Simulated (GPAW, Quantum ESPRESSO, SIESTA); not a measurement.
# fcc Al: electronic free energy of the static lattice less the lowest against volume, fitted and tested on a withheld row

System: fcc Al, 1 Al in the cell, space group Fm-3m.

Method: Kohn-Sham DFT, PBE, GBRV 1.5 ultrasoft pseudopotentials, plane waves (Quantum ESPRESSO 7.5). Settings shared by all rows: setting pp gbrv-pbe-1.5, setting xc PBE, setting ecut 45, setting ecutrho 270, setting stress on, setting alpha 0.3, setting mix plain, setting width 0.1, setting sym 1, setting ε 1.00e-8, setting k (13, 13, 13), 13×13×13 k-mesh.

Each row is one run; the cell is scaled evenly and the fractional positions agree within 0.0002.

The table, with one value held back (times on 2 MPI ranks of Arm Neoverse V2, shared host):

```csv
volume (Å³/atom),electronic free energy of the static lattice less the lowest (meV/atom),time
15.166,29.89,1.9 s
15.496,16.15,1.9 s
15.825,6.89,1.9 s
16.155,?,1.9 s
16.485,0.00,1.9 s
16.815,1.54,1.9 s
17.144,5.92,1.9 s
17.474,12.84,1.9 s
17.804,22.00,1.9 s
```

**Question.** What electronic free energy of the static lattice less the lowest should the row at volume = 16.155 Å³/atom hold? Fit a suitable law to the other rows.

**Law.** Energy against volume follows the Birch–Murnaghan form, which is a polynomial in the Eulerian strain: third order, a cubic in t = (V/16.485)^(−2/3) − 1. In symbols, E = c0 + c1 t + c2 t² + c3 t³, with electronic free energy of the static lattice less the lowest in meV/atom.

**Fit.** Least squares on 8 rows gives c0 = 0.0058911, c1 = -0.26502, c2 = 8957.16 and c3 = 3378.32.

```csv
volume (Å³/atom),t,computed,fit,computed − fit
15.166,0.057171,29.89,29.899,-0.009
15.496,0.042108,16.15,16.129,0.021
15.825,0.027614,6.89,6.900,-0.010
16.485,0,0.00,0.006,-0.006
16.815,-0.013127,1.54,1.545,-0.005
17.144,-0.025793,5.92,5.914,0.006
17.474,-0.038097,12.84,12.830,0.010
17.804,-0.05002,22.00,22.008,-0.008
```

The slope vanishes at t = 1.48e-5, so the minimum lies at V = 16.485 × (1 + t)^(−3/2) = 16.48 Å³/atom. There B = V d²E/dV² = (4/9)(1 + t)² (d²E/dt²) / V = 77.4 GPa.

**Prediction.** At volume = 16.155 Å³/atom, t = 0.013572, so the law predicts 1.661 meV/atom. The computed value is 1.66 meV/atom, within one unit of its last digit of the prediction. The row lies between fitted rows, so this is an interpolation. The miss is of the size of the rounding of the printed values.

[Logs are printed without paths, hosts, clocks, repeated set-up lines and the standing remarks that a program may print on its own settings, such as how far it seeks lower states.]

[Hosts, paths, dates, database ids (printed as entryN), source tags and the programs' standing remarks are cut or masked in the printed files.]
